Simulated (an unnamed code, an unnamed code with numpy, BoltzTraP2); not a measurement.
# Band extrema and thermoelectric coefficients of GeCl2 (invented, CdI2 type), part 3 of 3

Wanted: the gap, valleys, effective masses and constant-relaxation-time transport of GeCl2 (invented, CdI2 type).

unnamed code; DFT PBEsol, scalar-relativistic, plane waves, PAW.

So far, gap on the ground-state mesh (eV): step 2 (a first look on a coarse mesh) 2.37; step 3 (rough relaxation) 2.35; step 5 (tight relaxation) 2.35; step 9 (effective masses) 2.35.

## Step 10: Boltzmann transport at constant relaxation time

The bands are interpolated by star functions and summed on a fine mesh. With rigid bands and one relaxation time τ, the Seebeck coefficient is free of τ and the conductivities scale with it.

This step: DFT PBEsol, scalar-relativistic, plane waves, PAW (unnamed code with numpy post-processing).

Numbers from this step:

| Quantity | Value |
| --- | --- |
| hole density-of-states mass at 300 K | 2.59 m_e, all valleys |
| electron density-of-states mass at 300 K | 0.735 m_e, all valleys; rough where light |
| gap used | 2.349 eV |

Rigid bands, constant relaxation time; rows that the mesh does not resolve are left out; y agrees with x. Transport, by row, the first 40 of 48 rows:

| T (K) | doping (cm^-3, + holes) | mu - E_VBM (eV) | S x (uV/K) | S z (uV/K) | sigma/tau x (1/(Ω m s)) | sigma/tau z (1/(Ω m s)) | kappa_e/tau x (W/(m K s)) | kappa_e/tau z (W/(m K s)) | S² sigma/tau x (W/(m K² s)) | S² sigma/tau z (W/(m K² s)) | R_H, B along z (cm³/C) | Lorenz number (1e-8 V²/K²) | conductivity mass (m_e) | minority/majority carriers | mean S with tau ~ 1/DOS (uV/K) |
| --- | --- | --- | --- | --- | --- | --- | --- | --- | --- | --- | --- | --- | --- | --- | --- |
| 300 | -1.00e21 | 2.768 | -16.2 | -8.8 | 5.48e19 | 8.56e17 | 3.90e14 | 6.50e12 | 1.45e10 | 67000000 | -0.0061 | 2.37 | 0.766 | 3.30e-48 | -6.7 |
| 300 | -3.00e20 | 2.535 | -56.7 | -7.2 | 2.06e19 | 7.65e17 | 1.35e14 | 4.99e12 | 6.60e10 | 39800000 | -0.0207 | 2.19 | 0.605 | 9.10e-44 | -43.4 |
| 300 | -1.00e20 | 2.442 | -109.2 | -63.9 | 7.32e18 | 5.29e17 | 4.77e13 | 2.61e12 | 8.73e10 | 2.16e9 | -0.0624 | 2.15 | 0.557 | 9.80e-42 | -63.7 |
| 300 | -3.00e19 | 2.381 | -182.9 | -149.8 | 2.27e18 | 2.08e17 | 1.41e13 | 9.27e11 | 7.59e10 | 4.68e9 | -0.208 | 2.05 | 0.534 | 3.50e-40 | -128.2 |
| 300 | -1.00e19 | 2.343 | -266.4 | -237.7 | 7.65e17 | 7.49e16 | 4.62e12 | 3.19e11 | 5.43e10 | 4.23e9 | -0.625 | 1.98 | 0.527 | 4.60e-39 | -208.3 |
| 300 | -3.00e18 | 2.308 | -365.9 | -338.9 | 2.31e17 | 2.30e16 | 1.37e12 | 9.63e10 | 3.09e10 | 2.64e9 | -2.08 | 1.95 | 0.523 | 5.90e-38 | -306.3 |
| 300 | -1.00e18 | 2.279 | -459.2 | -432.8 | 7.70e16 | 7.73e15 | 4.56e11 | 3.22e10 | 1.62e10 | 1.45e9 | -6.24 | 1.94 | 0.522 | 5.50e-37 | -399.2 |
| 300 | -1.00e17 | 2.219 | -657.1 | -630.9 | 7.71e15 | 7.76e14 | 4.55e10 | 3.22e9 | 3.33e9 | 3.09e8 | -62.4 | 1.94 | 0.522 | 5.60e-35 | -596.9 |
| 300 | 1.00e17 | 0.1798 | 844.1 | 809.9 | 2.03e15 | 1.19e15 | 1.69e10 | 6.59e9 | 1.44e9 | 7.79e8 | 39.1 | 2.57 | 1.61 | 5.60e-35 | 749.4 |
| 300 | 1.00e18 | 0.1202 | 645.8 | 611.6 | 2.03e16 | 1.19e16 | 1.69e11 | 6.59e10 | 8.45e9 | 4.44e9 | 3.9 | 2.57 | 1.61 | 5.60e-37 | 551.1 |
| 300 | 3.00e18 | 0.0917 | 551.5 | 517.1 | 6.08e16 | 3.55e16 | 5.09e11 | 1.98e11 | 1.85e10 | 9.51e9 | 1.3 | 2.58 | 1.61 | 6.20e-38 | 456.7 |
| 300 | 1.00e19 | 0.06 | 448.9 | 414.2 | 2.02e17 | 1.18e17 | 1.70e12 | 6.58e11 | 4.08e10 | 2.02e10 | 0.386 | 2.59 | 1.62 | 5.50e-39 | 353.8 |
| 300 | 3.00e19 | 0.0302 | 357.5 | 321.9 | 6.05e17 | 3.50e17 | 5.13e12 | 1.97e12 | 7.73e10 | 3.62e10 | 0.126 | 2.61 | 1.63 | 5.70e-40 | 261.7 |
| 300 | 1.00e20 | -0.0057 | 264.7 | 226 | 2.00e18 | 1.12e18 | 1.74e13 | 6.52e12 | 1.40e11 | 5.70e10 | 0.0348 | 2.7 | 1.66 | 4.30e-41 | 165.9 |
| 300 | 3.00e20 | -0.0454 | 197.9 | 151.8 | 5.82e18 | 2.99e18 | 5.28e13 | 1.87e13 | 2.28e11 | 6.89e10 | 0.00916 | 2.83 | 1.73 | 3.10e-42 | 89 |
| 300 | 1.00e21 | -0.0994 | 158.2 | 100.5 | 1.83e19 | 7.34e18 | 1.53e14 | 4.92e13 | 4.58e11 | 7.41e10 | 0.00113 | 2.7 | 1.92 | 1.10e-43 | 24.9 |
| 600 | -1.00e21 | 2.763 | -33.2 | -30.6 | 5.34e19 | 8.94e17 | 7.06e14 | 1.75e13 | 5.88e10 | 8.35e8 | -0.0061 | 2.21 | 0.785 | 3.30e-24 | -14.3 |
| 600 | -3.00e20 | 2.525 | -99.6 | -36.3 | 1.99e19 | 6.86e17 | 2.27e14 | 7.19e12 | 1.97e11 | 9.04e8 | -0.0208 | 1.9 | 0.628 | 1.10e-21 | -75.8 |
| 600 | -1.00e20 | 2.416 | -176.2 | -112.7 | 7.01e18 | 3.88e17 | 7.67e13 | 2.85e12 | 2.18e11 | 4.92e9 | -0.0625 | 1.81 | 0.587 | 2.70e-20 | -131.1 |
| 600 | -3.00e19 | 2.333 | -269.8 | -210.9 | 2.15e18 | 1.43e17 | 2.33e13 | 9.20e11 | 1.57e11 | 6.37e9 | -0.209 | 1.78 | 0.57 | 4.50e-19 | -214.6 |
| 600 | -1.00e19 | 2.269 | -360.9 | -303.9 | 7.23e17 | 5.08e16 | 7.77e12 | 3.13e11 | 9.42e10 | 4.69e9 | -0.626 | 1.77 | 0.565 | 4.60e-18 | -302.8 |
| 600 | -3.00e18 | 2.205 | -463.3 | -407.1 | 2.18e17 | 1.56e16 | 2.33e12 | 9.47e10 | 4.67e10 | 2.58e9 | -2.09 | 1.76 | 0.563 | 5.30e-17 | -404.1 |
| 600 | -1.00e18 | 2.147 | -557.6 | -501.6 | 7.26e16 | 5.22e15 | 7.78e11 | 3.17e10 | 2.26e10 | 1.31e9 | -6.26 | 1.76 | 0.562 | 4.80e-16 | -498.1 |
| 600 | -1.00e17 | 2.028 | -755.9 | -699.9 | 7.26e15 | 5.23e14 | 7.78e10 | 3.17e9 | 4.15e9 | 2.56e8 | -62.6 | 1.76 | 0.562 | 4.90e-14 | -696.2 |
| 600 | 1.00e17 | 0.4432 | 1011 | 944 | 1.71e15 | 6.39e14 | 2.02e10 | 5.71e9 | 1.75e9 | 5.69e8 | 7.93 | 1.89 | 2.08 | 4.90e-14 | 877.9 |
| 600 | 1.00e18 | 0.3242 | 812.2 | 745.7 | 1.71e16 | 6.38e15 | 2.02e11 | 5.70e10 | 1.13e10 | 3.55e9 | 0.791 | 1.89 | 2.08 | 4.90e-16 | 679.5 |
| 600 | 3.00e18 | 0.2673 | 717.6 | 651.1 | 5.14e16 | 1.91e16 | 6.04e11 | 1.71e11 | 2.65e10 | 8.11e9 | 0.263 | 1.89 | 2.08 | 5.40e-17 | 584.9 |
| 600 | 1.00e19 | 0.2049 | 614.1 | 547.6 | 1.71e17 | 6.37e16 | 2.01e12 | 5.69e11 | 6.46e10 | 1.91e10 | 0.0777 | 1.88 | 2.08 | 4.80e-18 | 481.5 |
| 600 | 3.00e19 | 0.1477 | 520.1 | 453.6 | 5.13e17 | 1.90e17 | 6.00e12 | 1.70e12 | 1.39e11 | 3.91e10 | 0.0248 | 1.88 | 2.09 | 5.30e-19 | 387.7 |
| 600 | 1.00e20 | 0.0842 | 418.6 | 352.4 | 1.70e18 | 6.19e17 | 1.96e13 | 5.53e12 | 2.98e11 | 7.69e10 | 0.00635 | 1.85 | 2.1 | 4.70e-20 | 287 |
| 600 | 3.00e20 | 0.024 | 329.5 | 264.3 | 5.04e18 | 1.75e18 | 5.58e13 | 1.57e13 | 5.48e11 | 1.22e11 | 0.00117 | 1.79 | 2.14 | 4.90e-21 | 200.5 |
| 600 | 1.00e21 | -0.048 | 239 | 178 | 1.63e19 | 4.98e18 | 1.60e14 | 4.38e13 | 9.30e11 | 1.58e11 | -3.93e-4 | 1.62 | 2.25 | 3.60e-22 | 122.5 |
| 900 | -1.00e21 | 2.753 | -51.7 | -89.5 | 5.12e19 | 1.02e18 | 9.51e14 | 4.37e13 | 1.37e11 | 8.16e9 | -0.00608 | 2.09 | 0.817 | 5.20e-16 | -22.7 |
| 900 | -3.00e20 | 2.506 | -130.9 | -73.1 | 1.89e19 | 6.01e17 | 2.91e14 | 1.07e13 | 3.24e11 | 3.21e9 | -0.0209 | 1.71 | 0.659 | 4.20e-14 | -101.8 |
| 900 | -1.00e20 | 2.375 | -216.4 | -151.7 | 6.66e18 | 2.96e17 | 9.70e13 | 3.50e12 | 3.12e11 | 6.81e9 | -0.0627 | 1.61 | 0.621 | 6.80e-13 | -175.4 |
| 900 | -3.00e19 | 2.265 | -315.8 | -251.4 | 2.04e18 | 1.04e17 | 2.92e13 | 1.05e12 | 2.03e11 | 6.56e9 | -0.209 | 1.58 | 0.607 | 9.40e-12 | -268.5 |
| 900 | -1.00e19 | 2.175 | -409.1 | -345.1 | 6.83e17 | 3.62e16 | 9.75e12 | 3.51e11 | 1.14e11 | 4.31e9 | -0.628 | 1.57 | 0.603 | 9.00e-11 | -359.7 |
| 900 | -3.00e18 | 2.08 | -512.3 | -448.5 | 2.05e17 | 1.10e16 | 2.93e12 | 1.05e11 | 5.39e10 | 2.22e9 | -2.09 | 1.57 | 0.602 | 1.00e-9 | -462.2 |
| 900 | -1.00e18 | 1.994 | -606.8 | -543.1 | 6.85e16 | 3.70e15 | 9.76e11 | 3.52e10 | 2.52e10 | 1.09e9 | -6.28 | 1.57 | 0.601 | 9.30e-9 | -556.6 |
| 900 | -1.00e17 | 1.815 | -805.2 | -741.4 | 6.85e15 | 3.70e14 | 9.76e10 | 3.52e9 | 4.44e9 | 2.04e8 | -62.8 | 1.57 | 0.601 | 9.30e-7 | -754.8 |

Mean of the diagonal. Table of Seebeck coefficient by p-type doping:

| p-type doping (cm^-3) | 300 K (μV/K) | 600 K (μV/K) | 900 K (μV/K) |
| --- | --- | --- | --- |
| 1.0e17 | 833 | 988 | 1041 |
| 1.0e18 | 634 | 790 | 843 |
| 3.0e18 | 540 | 695 | 748 |
| 1.0e19 | 437 | 592 | 644 |
| 3.0e19 | 346 | 498 | 550 |
| 1.0e20 | 252 | 396 | 446 |
| 3.0e20 | 182 | 308 | 353 |
| 1.0e21 | 139 | 219 | 253 |

Density of states against energy, zero at the valence-band maximum; read off at these points:

| energy (eV) | density of states (states/eV/cell) |
| --- | --- |
| -1.10 | 0 |
| -1.00 | 0.018 |
| -0.90 | 0.038 |
| -0.80 | 0.061 |
| -0.70 | 0.774 |
| -0.60 | 1.62 |
| -0.50 | 1.99 |
| -0.40 | 2.64 |
| -0.30 | 4.50 |
| -0.20 | 7.73 |
| -0.18 | 8.65 |
| -0.10 | 0.955 |
| 0.00 | 0.062 |
| 0.10 | 0 |
| 0.20 | 0 |
| 0.30 | 0 |
| 0.40 | 0 |
| 0.50 | 0 |
| 0.60 | 0 |
| 0.70 | 0 |
| 0.80 | 0 |
| 0.90 | 0 |
| 1.00 | 0 |
| 1.10 | 0 |
| 1.20 | 0 |
| 1.30 | 0 |
| 1.40 | 0 |
| 1.50 | 0 |
| 1.60 | 0 |
| 1.70 | 0 |
| 1.80 | 0 |
| 1.90 | 0 |
| 2.00 | 0 |
| 2.10 | 0 |
| 2.20 | 0 |
| 2.30 | 0 |
| 2.40 | 0.0840 |
| 2.50 | 0.219 |
| 2.60 | 0.209 |
| 2.70 | 0.253 |
| 2.80 | 0.261 |
| 2.90 | 0.328 |
| 3.00 | 0.391 |
| 3.10 | 0.721 |
| 3.20 | 1.02 |
| 3.30 | 1.35 |
| 3.40 | 1.96 |
| 3.50 | 2.20 |
| 3.54 | 2.65 |
| 3.60 | 2.03 |
| 3.70 | 2.08 |
| 3.80 | 2.42 |

Settings: bands on 18×18×10 points, 1866 star functions (5 a point), sums on 99×99×50; no shift of the gap.

The thermal density-of-states mass of electrons, 0.73 mₑ, agrees with 0.69 mₑ from the curvature and the valley count.

## Step 11: The same bands in BoltzTraP2

BoltzTraP2 reads the same dense bands, as an independent check.

This step: DFT PBEsol, scalar-relativistic, plane waves, PAW; rigid bands, constant relaxation time (BoltzTraP2 26.3.1).

Command:

```sh
$ btp2 -vv -n 2 interpolate -m 5 -e -0.11 -E 0.11 boltztrap.boltztrap
$ btp2 -vv -n 2 integrate interpolation.bt2 200:900:200
```

Numbers of over 12 decimals in the logs are rounded to 6 here.

The log of the run:

```text
[... loader messages cut ...]
INFO    │ successfully loaded a VASP calculation
INFO    │ Fermi energy: 0.145613
INFO    │ Number of independent second-order linear response tensors: 2
INFO    │ Nvalence (before BANDANA) = 28.0
INFO    │ BANDANA output
INFO    │ 12 0.019667 0.041334 True
INFO    │ 13 0.063485 0.102442 True
INFO    │ 14 0.188783 0.276283 True
INFO    │ 15 0.235294 0.278900 True
INFO    │ 16 0.244876 0.294848 True
INFO    │ Nvalence (after BANDANA chops off low and high lying bands) = 4.0
INFO    │ there are 330 irreducible k points in the input
INFO    │ 1650 irreducible k points have been requested
INFO    │ 12 unique rotations
INFO    │ 19800 total k points in the sphere
INFO    │ 1764 irreducible k points have been generated
INFO    │ the interpolation took 0.282 s
INFO    │ about to save the results to <dir>
INFO    │ saving the results took 0.0481 s
INFO    │ successfully loaded a BT2 calculation
INFO    │ Fermi energy: 0.145613
INFO    │ sucessfully loaded interpolation.bt2
INFO    │ rebuilding the bands took 0.21 s
INFO    │ computing the DOS took 0.102 s
INFO    │ smoothing the DOS took 0.000687 s
INFO    │ Temperatures: [200. 400. 600. 800.]
INFO    │ Fermi level from DFT: 0.145613
INFO    │ Refined Fermi level: 0.145676
INFO    │ Intrinsic chemical potential for each T: [0.14567628 0.14567628 0.14567628 0.14567628]
INFO    │ Chemical potentials: [0.04326593 0.0435825  0.04389907 0.04421564 0.04453221 0.04484878
INFO    │  ...
INFO    │ computing the FD moments took 0.267 s
INFO    │ trace output file: interpolation.trace
INFO    │ conductivity/seebeck output file: interpolation.condtens
INFO    │ Hall coefficient output file: interpolation.halltens
INFO    │ JSON output file: interpolation.btj
```

It took 4.1 s on 2 threads of Arm Neoverse V2, shared host; peak memory 0.51 GiB.

Resolved: 1.6 or more steps of the interpolation mesh to the thermal or Fermi wavevector, and some 400 points in the thermal shell; interpolated between the rows of .condtens and .halltens to the stated doping; y agrees with x. Transport, by row, the first 40 of 48 rows:

| T (K) | doping (cm^-3, + holes) | mu - E_VBM (eV) | S x (uV/K) | S z (uV/K) | sigma/tau x (1/(Ω m s)) | sigma/tau z (1/(Ω m s)) | kappa_e/tau x (W/(m K s)) | kappa_e/tau z (W/(m K s)) | R_H xyz, B along z (cm³/C) | resolved by the mesh |
| --- | --- | --- | --- | --- | --- | --- | --- | --- | --- | --- |
| 200 | -1.00e21 | 2.768 | -11.5 | -0.8 | 4.98e19 | 8.78e17 | 2.90e14 | 4.09e12 | -0.00675 | no |
| 200 | -3.00e20 | 2.535 | -27.7 | 3.3 | 1.99e19 | 7.85e17 | 1.00e14 | 3.55e12 | -0.0216 | no |
| 200 | -1.00e20 | 2.448 | -74.2 | -46.6 | 7.08e18 | 5.88e17 | 3.75e13 | 2.18e12 | -0.0653 | no |
| 200 | -3.00e19 | 2.391 | -140.4 | -111.7 | 2.29e18 | 2.32e17 | 9.59e12 | 8.48e11 | -0.209 | no |
| 200 | -1.00e19 | 2.36 | -209.4 | -197.2 | 7.81e17 | 8.42e16 | 3.30e12 | 2.66e11 | -0.623 | no |
| 200 | -1.00e18 | 2.314 | -400.3 | -389.5 | 7.96e16 | 8.61e15 | 3.00e11 | 2.74e10 | -6.16 | no |
| 200 | 1.00e18 | 0.0683 | 560.2 | 547.3 | 2.11e16 | 1.35e16 | 8.85e10 | 4.98e10 | 4.82 | yes |
| 200 | 1.00e19 | 0.0275 | 363.2 | 351 | 2.12e17 | 1.34e17 | 9.01e11 | 4.97e11 | 0.477 | yes |
| 200 | 3.00e19 | 0.0062 | 271.7 | 260.7 | 6.35e17 | 3.98e17 | 2.78e12 | 1.49e12 | 0.156 | yes |
| 200 | 1.00e20 | -0.0218 | 181.6 | 169.3 | 2.07e18 | 1.27e18 | 9.91e12 | 4.97e12 | 0.0442 | no |
| 200 | 3.00e20 | -0.0581 | 123.6 | 101.5 | 5.95e18 | 3.44e18 | 3.22e13 | 1.46e13 | 0.0118 | no |
| 200 | 1.00e21 | -0.1132 | 107.2 | 64.9 | 1.85e19 | 8.13e18 | 1.17e14 | 4.13e13 | 0.00147 | yes |
| 400 | -1.00e21 | 2.766 | -21.7 | -11.6 | 5.38e19 | 8.66e17 | 5.18e14 | 9.10e12 | -0.00617 | yes |
| 400 | -3.00e20 | 2.532 | -71.8 | -15 | 2.03e19 | 7.42e17 | 1.72e14 | 5.93e12 | -0.0208 | no |
| 400 | -1.00e20 | 2.435 | -136.6 | -82.7 | 7.23e18 | 4.76e17 | 5.89e13 | 2.73e12 | -0.0624 | no |
| 400 | -3.00e19 | 2.368 | -219.5 | -174.8 | 2.23e18 | 1.83e17 | 1.78e13 | 9.46e11 | -0.208 | yes |
| 400 | -1.00e19 | 2.322 | -306.6 | -265.6 | 7.52e17 | 6.56e16 | 5.91e12 | 3.25e11 | -0.624 | yes |
| 400 | -1.00e18 | 2.238 | -501.3 | -462.2 | 7.56e16 | 6.78e15 | 5.88e11 | 3.28e10 | -6.23 | no |
| 400 | 1.00e18 | 0.1822 | 720.3 | 665.8 | 1.91e16 | 9.60e15 | 2.20e11 | 7.01e10 | 2.82 | yes |
| 400 | 1.00e19 | 0.1024 | 523 | 468.2 | 1.91e17 | 9.55e16 | 2.20e12 | 7.00e11 | 0.279 | yes |
| 400 | 3.00e19 | 0.0636 | 430.6 | 375.3 | 5.72e17 | 2.84e17 | 6.59e12 | 2.09e12 | 0.0908 | yes |
| 400 | 1.00e20 | 0.0192 | 334.5 | 277.3 | 1.89e18 | 9.11e17 | 2.16e13 | 6.79e12 | 0.025 | yes |
| 400 | 3.00e20 | -0.0259 | 258.5 | 197.3 | 5.54e18 | 2.48e18 | 6.15e13 | 1.90e13 | 0.0065 | yes |
| 400 | 1.00e21 | -0.0837 | 194.8 | 130.8 | 1.76e19 | 6.42e18 | 1.67e14 | 4.99e13 | 6.83e-4 | yes |
| 600 | -1.00e21 | 2.763 | -33.1 | -30.1 | 5.33e19 | 8.95e17 | 7.08e14 | 1.75e13 | -0.0061 | yes |
| 600 | -3.00e20 | 2.525 | -99.4 | -36.3 | 1.98e19 | 6.85e17 | 2.27e14 | 7.20e12 | -0.0208 | yes |
| 600 | -1.00e20 | 2.415 | -176.3 | -113 | 7.02e18 | 3.87e17 | 7.66e13 | 2.84e12 | -0.0624 | no |
| 600 | -3.00e19 | 2.333 | -269.8 | -211.2 | 2.16e18 | 1.43e17 | 2.33e13 | 9.19e11 | -0.208 | yes |
| 600 | -1.00e19 | 2.269 | -360.9 | -304.2 | 7.24e17 | 5.06e16 | 7.77e12 | 3.13e11 | -0.625 | yes |
| 600 | -1.00e18 | 2.147 | -557.6 | -501.8 | 7.27e16 | 5.20e15 | 7.78e11 | 3.16e10 | -6.25 | yes |
| 600 | 1.00e18 | 0.3244 | 811.9 | 745.5 | 1.71e16 | 6.37e15 | 2.03e11 | 5.71e10 | 0.81 | yes |
| 600 | 1.00e19 | 0.2051 | 613.8 | 547.4 | 1.71e17 | 6.35e16 | 2.02e12 | 5.70e11 | 0.0794 | yes |
| 600 | 3.00e19 | 0.148 | 519.9 | 453.5 | 5.12e17 | 1.89e17 | 6.04e12 | 1.70e12 | 0.0254 | yes |
| 600 | 1.00e20 | 0.0844 | 418.4 | 352.3 | 1.70e18 | 6.18e17 | 1.97e13 | 5.55e12 | 0.00649 | yes |
| 600 | 3.00e20 | 0.0241 | 329.5 | 264.2 | 5.03e18 | 1.75e18 | 5.60e13 | 1.57e13 | 0.0012 | yes |
| 600 | 1.00e21 | -0.0479 | 239.3 | 178 | 1.62e19 | 4.97e18 | 1.60e14 | 4.39e13 | -3.90e-4 | yes |
| 800 | -1.00e21 | 2.757 | -45.3 | -66.2 | 5.20e19 | 9.65e17 | 8.74e14 | 3.33e13 | -0.00609 | yes |
| 800 | -3.00e20 | 2.514 | -121.3 | -59.7 | 1.93e19 | 6.27e17 | 2.72e14 | 9.00e12 | -0.0208 | yes |
| 800 | -1.00e20 | 2.39 | -204.8 | -139.1 | 6.79e18 | 3.21e17 | 9.08e13 | 3.12e12 | -0.0626 | yes |
| 800 | -3.00e19 | 2.289 | -302.9 | -238.9 | 2.08e18 | 1.14e17 | 2.74e13 | 9.61e11 | -0.209 | yes |

Where its mesh resolves the carriers it lies within 1 µV/K of the own sums, in the mean over directions.

## Step 12: Transport again, with the gap or the interpolation changed

Another number of star functions tests whether the interpolation has settled.

This step: DFT PBEsol, scalar-relativistic, plane waves, PAW (unnamed code with numpy post-processing).

Numbers from this step:

```
electron density-of-states mass at 300 K : 0.733 m_e, all valleys; rough where light
```

Mean of the diagonal. The Seebeck coefficient by n-type doping:

| n-type doping (cm^-3) | 300 K (μV/K) | 600 K (μV/K) | 900 K (μV/K) |
| --- | --- | --- | --- |
| 1.0e17 | -648 | -737 | -784 |
| 1.0e18 | -450 | -539 | -586 |
| 3.0e18 | -357 | -445 | -491 |
| 1.0e19 | -257 | -342 | -388 |
| 3.0e19 | - | -250 | -294 |
| 1.0e20 | - | -155 | -195 |
| 3.0e20 | -39.5 | -78.5 | -112 |
| 1.0e21 | -13 | -32.1 | -64.2 |

Mean of the diagonal. Table of Seebeck coefficient by p-type doping:

| p-type doping (cm^-3) | 300 K (μV/K) | 600 K (μV/K) | 900 K (μV/K) |
| --- | --- | --- | --- |
| 1.0e17 | 833 | 988 | 1041 |
| 1.0e18 | 635 | 790 | 843 |
| 3.0e18 | 540 | 696 | 748 |
| 1.0e19 | 438 | 592 | 644 |
| 3.0e19 | 346 | 498 | 550 |
| 1.0e20 | 252 | 397 | 447 |
| 3.0e20 | 183 | 308 | 353 |
| 1.0e21 | 139 | 219 | 253 |

Settings: bands on 18×18×10 points, 389 star functions (1 a point), sums on 55×55×28; no shift of the gap.

For p-type 1e18 cm⁻³ at 900 K the Seebeck coefficient goes from 843 to 843 µV/K.

## Step 13: Outcome

- gap: 2.349 eV, indirect
- valence-band maximum: H
- conduction-band minimum: A
- electron masses (mₑ): 0.345, 0.345, 2.73
- hole masses (mₑ): 1.25, 1.25, 1.73
- hole valleys: 2
- Seebeck coefficient at 300 K, n-type 1e19 cm⁻³ (x, y, z): -266, -266, -238 µV/K
- Seebeck coefficient at 300 K, p-type 1e19 cm⁻³ (x, y, z): 449, 449, 414 µV/K

What this shows: GeCl2 (invented, CdI2 type) has an indirect gap of 2.35 eV at this level, from H to A, with conductivity masses of 0.49 mₑ (from the curvature) for electrons and 1.4 mₑ for holes. The conduction valley is strongly anisotropic: its heaviest mass is 7.9 times its lightest. At 1e20 cm⁻³ and 300 K the power factor over τ is larger for holes, by a factor of 1.9; equal relaxation times are assumed, which favours heavy bands. BoltzTraP2 and the finer own interpolation differ by 0 µV/K in the median over 11 shared points, 0 at most. Between 1e17 and 1e18 cm⁻³ the Seebeck coefficient of holes falls by 198 µV/K, the (k/e) ln 10 = 198 µV/K a decade of a non-degenerate gas. At 300 K and 1e18 cm⁻³ the holes give a Lorenz number of 2.57e-8 V²/K², against 1.86e-8 for one parabolic band: non-parabolic or further bands raise it, and so does an edge that the interpolation resolves poorly, so the value is rough. Semilocal functionals usually give gaps that are too small, and light masses that are too light along with them. Spin–orbit coupling is left out, which can shift and split bands of the heavier elements. The structure was built on a prototype and is not known to exist; its stability against other structures was not tested. If the crystal is layered, the relaxed spacing and all that follows from it lack the dispersion forces that bind the layers.

[Launcher and loader lines and one remark on files are left out of these logs.]

[Logs are printed without paths, hosts, clocks, repeated set-up lines and the standing remarks that a program may print on its own settings, such as how far it seeks lower states.]

[Hosts, paths, dates, database ids (printed as entryN), source tags and the programs' standing remarks are cut or masked in the printed files.]
